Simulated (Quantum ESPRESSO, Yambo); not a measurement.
# MoS2 (2H monolayer): G0W0 with Yambo, start to end, part 2 of 3

How does a plane-wave GW calculation on MoS2 (2H monolayer) run from the first input to the gap?

Quantum ESPRESSO 7.5 and Yambo 5.3.0; PBE and many-body steps on it, plane waves. Known limits of the many-body steps: not at the basis limit; no spin-orbit coupling.

So far. Step 2 (Ground state): The gap is indirect, with the least direct gap 0.018 eV higher. Step 3 (Bands along the symmetry lines): The gap is 1.657 eV, as in the run before at this level.

### 4. Empty states on the mesh, 6×6×1 mesh, 79 bands

Level of this step: DFT, PBE, plane waves, norm-conserving pseudopotentials (Quantum ESPRESSO).

The sums over transitions need many empty states on a uniform mesh; this step solves for them.

Input file pw.in:

```
&control
  calculation = 'nscf'
  prefix = 'x'
  outdir = 'o'
  pseudo_dir = 'pseudo'
/
&system
  ibrav = 0
  nat = 3
  ntyp = 2
  ecutwfc = 72.0
  nbnd = 79
  force_symmorphic = .true.
/
&electrons
  conv_thr = 1e-9
  electron_maxstep = 80
  diago_full_acc = .true.
  diago_thr_init = 5e-6
/
ATOMIC_SPECIES
  Mo 95.95 Mo.upf
  S 32.06 S.upf
CELL_PARAMETERS angstrom
  3.1851871491 0.0000000002 0.0000000000
  -1.5925935747 2.7584529868 0.0000000000
  0.0000000000 0.0000000000 16.0000000000
ATOMIC_POSITIONS crystal
  Mo 0.3333333333 0.6666666667 0.5000000000
  S 0.6666666667 0.3333333333 0.5976878827
  S 0.6666666667 0.3333333333 0.4023121173
K_POINTS automatic
  6 6 1 0 0 0
```

On the command line:

```console
OMP_NUM_THREADS=1 mpirun -n 8 pw.x -nk 4 -in pw.in > pw.out
```

The program printed:

```text
[banner, memory and clock lines left out]
Program PWSCF v.7.5 starts

     Atomic positions and unit cell read from directory:
     o/x.save/

     Message from routine setup:
     using ibrav=0 with symmetry is DISCOURAGED, use correct ibrav instead

     bravais-lattice index     =            0
     lattice parameter (alat)  =       6.0191  a.u.
     unit-cell volume          =     948.6743 (a.u.)^3
     number of atoms/cell      =            3
     number of atomic types    =            2
     number of electrons       =        26.00
     number of Kohn-Sham states=           79
     kinetic-energy cutoff     =      72.0000  Ry
     charge density cutoff     =     288.0000  Ry
     Exchange-correlation= PBE
                           (   1   4   3   4   0   0   0)

     celldm(1)=   6.019131  celldm(2)=   0.000000  celldm(3)=   0.000000
     celldm(4)=   0.000000  celldm(5)=   0.000000  celldm(6)=   0.000000

     crystal axes: (cart. coord. in units of alat)
               a(1) = (   1.000000   0.000000   0.000000 )
               a(2) = (  -0.500000   0.866025   0.000000 )
               a(3) = (   0.000000   0.000000   5.023253 )

     reciprocal axes: (cart. coord. in units 2 pi/alat)
               b(1) = (  1.000000  0.577350 -0.000000 )
               b(2) = ( -0.000000  1.154701  0.000000 )
               b(3) = (  0.000000 -0.000000  0.199074 )
     Pseudo is Norm-conserving + core correction, Zval = 14.0
     Generated using ONCVPSP code by D. R. Hamann
     Using radial grid of 1640 points,  6 beta functions with:
     Pseudo is Norm-conserving + core correction, Zval =  6.0
     Generated using ONCVPSP code by D. R. Hamann
     Using radial grid of 1146 points,  6 beta functions with:
     Mo               14.00    95.95000     Mo( 1.00)
     S                 6.00    32.06000     S ( 1.00)

     12 Sym. Ops. (no inversion) found

   Cartesian axes

     site n.     atom                  positions (alat units)
         1        Mo     tau(   1) = (  -0.0000000   0.5773503   2.5116264  )
         2        S      tau(   2) = (   0.5000000   0.2886751   3.0023373  )
         3        S      tau(   3) = (   0.5000000   0.2886751   2.0209154  )

     number of k points=     7
                       cart. coord. in units 2pi/alat
        k(    1) = (   0.0000000   0.0000000   0.0000000), wk =   0.0555556
        k(    2) = (  -0.0000000   0.1924501   0.0000000), wk =   0.3333333
        k(    3) = (  -0.0000000   0.3849002   0.0000000), wk =   0.3333333
        k(    4) = (   0.0000000  -0.5773503   0.0000000), wk =   0.1666667
        k(    5) = (   0.1666667   0.2886751   0.0000000), wk =   0.3333333
        k(    6) = (   0.1666667   0.4811252   0.0000000), wk =   0.6666667
        k(    7) = (   0.3333333   0.5773503   0.0000000), wk =   0.1111111

     Dense  grid:    78259 G-vectors     FFT dimensions: (  36,  36, 180)

     The potential is recalculated from file :
     o/x.save/charge-density

     Starting wfcs are   18 randomized atomic wfcs +   61 random wfcs

     Band Structure Calculation

     End of band structure calculation

          k = 0.0000 0.0000 0.0000 (  9735 PWs)   bands (ev):

   -60.6250 -34.7610 -34.5547 -34.5547 -13.8097 -12.5097  -5.3277  -2.3418
    -2.3418  -1.4986  -1.2395  -1.2395   0.2653   3.0177   3.0177   3.2627
     3.2627   5.6114   6.0380   6.4922   7.3931   9.1858   9.2855  10.7982
[...]
30.4920  30.4920  31.1487  31.1487  31.6399  32.3716  32.4710

          k =-0.0000 0.1925 0.0000 (  9742 PWs)   bands (ev):

[...]
31.6368  32.0518  32.2486  32.5782  32.7497  32.8119  32.9233

          k =-0.0000 0.3849 0.0000 (  9806 PWs)   bands (ev):

[...]
26.1224  26.7360  26.7833  27.2192  27.3668  28.0212  28.6856  28.8617
    28.9901  29.3730  30.0102  30.6119  30.8733  30.8796  32.0416  32.0980
    32.1940  33.4459  33.6151  34.0432  34.1955  34.2871  34.7036

          k = 0.0000-0.5774 0.0000 (  9802 PWs)   bands (ev):

     [... further k-points ...]

     highest occupied, lowest unoccupied level (ev):     0.2653    1.9226

     XML data file, pseudopotentials, collected wavefunctions
```

Elapsed: 11 s, on 8 MPI ranks of AMD EPYC 7R43, shared host; peak memory 0.76 GiB; 72 s of CPU time.

This step gave:

* gap: 1.657 eV
* k of the valence top: 0, 0, 0
* k of the conduction bottom: 0.3333, 0.3333, 0
* least direct gap: 1.676 eV
* k points computed: 7
* lowest point of the top converged band, above the valence top: 32.21 eV

On this mesh the gap is 1.657 eV.

### 5. Conversion and set-up

This step: Yambo 5.3.0; conversion and set-up on PBE, plane waves, norm-conserving pseudopotentials.

The states are converted to the many-body program's format and the q mesh is built.

On the command line:

```console
(cd o/x.save; p2y > p2y.log; mv SAVE ../..); yambo > setup.log
```

The program printed:

```text
 Yambo, version 5.3.0

 [02] CORE Variables Setup
 =========================

  [02.01] Unit cells
  ==================

  Cell kind             :  HCP
  Atoms in the cell     :  Mo  S
  number of Mo atoms    :  1
  number of S  atoms    :  2

  List of atomic masses
  Mass of Mo    :  95.95000
  Mass of S     :  32.06000

  List of atomic coordinates    : [cc]
  Mo1       : -0.48993E-09   3.4751       15.118      order 1
  S1       :   3.00957   1.73757  18.07146  order 2
  S2       :   3.00957   1.73757  12.16416  order 3

  Alat factors          :   6.01913   5.21272  30.23562 [a.u.]
  Direct lattice volume :  948.6743 [a.u.]
  Direct lattice vectors:  A[ 1 ]  A[ 2 ]  A[ 3 ]
   A[ 1 ]:   1.0000      0.72504E-10   0.0000      [iru]
    6.0191      0.37795E-09   0.0000      [cc]
   A[ 2 ]: -0.500000  1.000000  0.000000  [iru]
  -3.009566  5.212721  0.000000  [cc]
   A[ 3 ]:  0.000000  0.000000  1.000000  [iru]
    0.00000   0.00000  30.23562  [cc]

  Recip. lattice volume :  0.261470 [a.u.]
  Recip. lattice vectors:  B[ 1 ]  B[ 2 ]  B[ 3 ]
   B[ 1 ]:  1.000000  0.500000  0.000000  [iku]
   1.043869  0.602678 -0.000000  [cc]
   B[ 2 ]: -0.72504E-10   1.0000       0.0000      [iku]
  -0.75685E-10   1.2054       0.0000      [cc]
   B[ 3 ]:  0.000000  0.000000  1.000000  [iku]
   0.000000 -0.000000  0.207807  [cc]

  [02.02] Symmetries
  ==================

  Inversion symmetry    : yes
  Spatial inversion     : no
  Inversion index       :  13
  K-space Time-reversal : yes
  Magnetic symmetries   : no
  Time-reversal derived K-space symmetries:  13  24
  Group table correct   : yes
  Symmetries units      :  [cc]

   [S  1]:   1.0000     -0.22140E-25   0.0000     -0.69641E-16   1.0000       0.0000       0.0000       0.0000       1.0000
   [S  2]:  -1.0000     -0.12558E-09   0.0000     -0.10876E-09   1.0000       0.0000       0.0000       0.0000      -1.0000
   [S  3]: -0.500000  0.866025  0.000000 -0.866025 -0.500000  0.000000  0.000000  0.000000  1.000000
[...]
[S  9]: -0.500000 -0.866025  0.000000  0.866025 -0.500000  0.000000  0.000000  0.000000 -1.000000
   [S 10]: -0.500000  0.866025  0.000000 -0.866025 -0.500000  0.000000  0.000000  0.000000 -1.000000
     [... 12 further rows ...]
   [S*23]: -0.500000 -0.866025 -0.000000 -0.866025  0.500000 -0.000000 -0.000000 -0.000000 -1.000000
   [S*24]: -0.500000  0.866025 -0.000000  0.866025  0.500000 -0.000000 -0.000000 -0.000000 -1.000000

  [02.03] Reciprocal space
  ========================

  nG shells         :   3782
  nG charge         :   78259
  nG WFs            :  12091
  nC WFs            :   9806
  G-vecs. in first 80 shells:  [ Number ]
    1   3   5   7   9  11  17  29  31
    43   55   57   69   81   83   95   97  109
   121  123  129  141  153  165  177  189  191
[...]
767   779   791   803   815   839   851   863
  ...
  Shell energy in first 80 shells:  [ mHa ]
[...]
K/Q-points units:
  rlu = crystal or reduced units; cc = cartesian coordinates; iku = interal k-units

  K [1]          [rlu]:  0.000000  0.000000  0.000000
         WF components:   9735
  K [2]          [rlu]: -0.39630E-26  0.16667       0.0000
         WF components:   9742
  K [3]          [rlu]:  0.49987E-26  0.33333       0.0000
         WF components:   9806
  K [4]          [rlu]:  0.41798E-27 -0.50000       0.0000
         WF components:   9802
  K [5]          [rlu]:  0.166667  0.166667  0.000000
         WF components:   9798
  K [6]          [rlu]:  0.166667  0.333333  0.000000
         WF components:   9798
  K [7]          [rlu]:  0.333333  0.333333  0.000000
         WF components:   9804

  [02.05] Energies & Occupations
  ==============================

  [X] === General ===
  [X] Electronic Temperature                        :  0.000000  0.000000 [eV K]
  [X] Bosonic    Temperature                        :  0.000000  0.000000 [eV K]
  [X] Finite Temperature mode                       : no
  [X] El. density                                   :  0.18495E+24 [cm-3]
  [X] Fermi Level                                   :  0.265298 [eV]

  [X] === Gaps and Widths ===
  [X] Conduction Band Min                           :  1.657324 [eV]
  [X] Valence Band Max                              :  0.000000 [eV]
  [X] Filled Bands                                  :  13
  [X] Empty Bands                                   :   14   79
  [X] Direct Gap                                    :  1.675645 [eV]
  [X] Direct Gap localized at k                     :   7
  [X] Indirect Gap                                  :  1.657324 [eV]
  [X] Indirect Gap between kpts                     :   1   7
  [X] Last valence band width                       :  0.962497 [eV]
  [X] 1st conduction band width                     :  1.095037 [eV]

  E @ K [1]:  [eV]
  -60.89029 -35.02629 -34.82001 -34.82001 -14.07504 -12.77495  -5.59297  -2.60712
[...]
occ @ K [1]
[...]
E @ K [2]:  [eV]
[...]
occ @ K [2]
[...]
E @ K [3]:  [eV]
[...]
occ @ K [3]
[...]
E @ K [4]:  [eV]
[...]
occ @ K [4]
[...]
E @ K [5]:  [eV]
[...]
occ @ K [5]
[...]
E @ K [6]:  [eV]
[...]
occ @ K [6]
[...]
E @ K [7]:  [eV]
[...]
occ @ K [7]
[...]
0.000000  0.000000  0.000000  0.000000  0.000000  0.000000  0.000000  0.000000
   0.000000  0.000000  0.000000  0.000000  0.000000  0.000000  0.000000  0.000000

 [03] Transferred momenta grid and indexing
 ==========================================

 IBZ Q-points                                      :   7
 BZ  Q-points                                      :   36

 K/Q-points units:
 rlu = crystal or reduced units; cc = cartesian coordinates; iku = interal k-units

 Q [1]          [rlu]:  0.000000  0.000000  0.000000
 Q [2]          [rlu]: -0.13403E-16  0.16667       0.0000
 Q [3]          [rlu]: -0.26805E-16  0.33333       0.0000
 Q [4]          [rlu]:  0.40208E-16 -0.50000       0.0000
 Q [5]          [rlu]:  0.166667  0.166667  0.000000
 Q [6]          [rlu]:  0.166667  0.333333  0.000000
 Q [7]          [rlu]:  0.333333  0.333333  0.000000

  [03.01] X indexes
  =================

   [03.01.01] Sigma indexes
   ========================

 [06] Game Over & Game summary
```

(Part 2 of 3 ends here.)

[Paths, hosts, dates, memory and timing lines, banners, echoed tables and standing remarks are left out of the program output.]

[Logs are printed without paths, hosts, clocks, repeated set-up lines and the standing remarks that a program may print on its own settings, such as how far it seeks lower states.]

[Runs of the session that timed out or met a known fault of the program may be left out.]

[Hosts, paths, dates, database ids (printed as entryN), source tags and the programs' standing remarks are cut or masked in the printed files.]
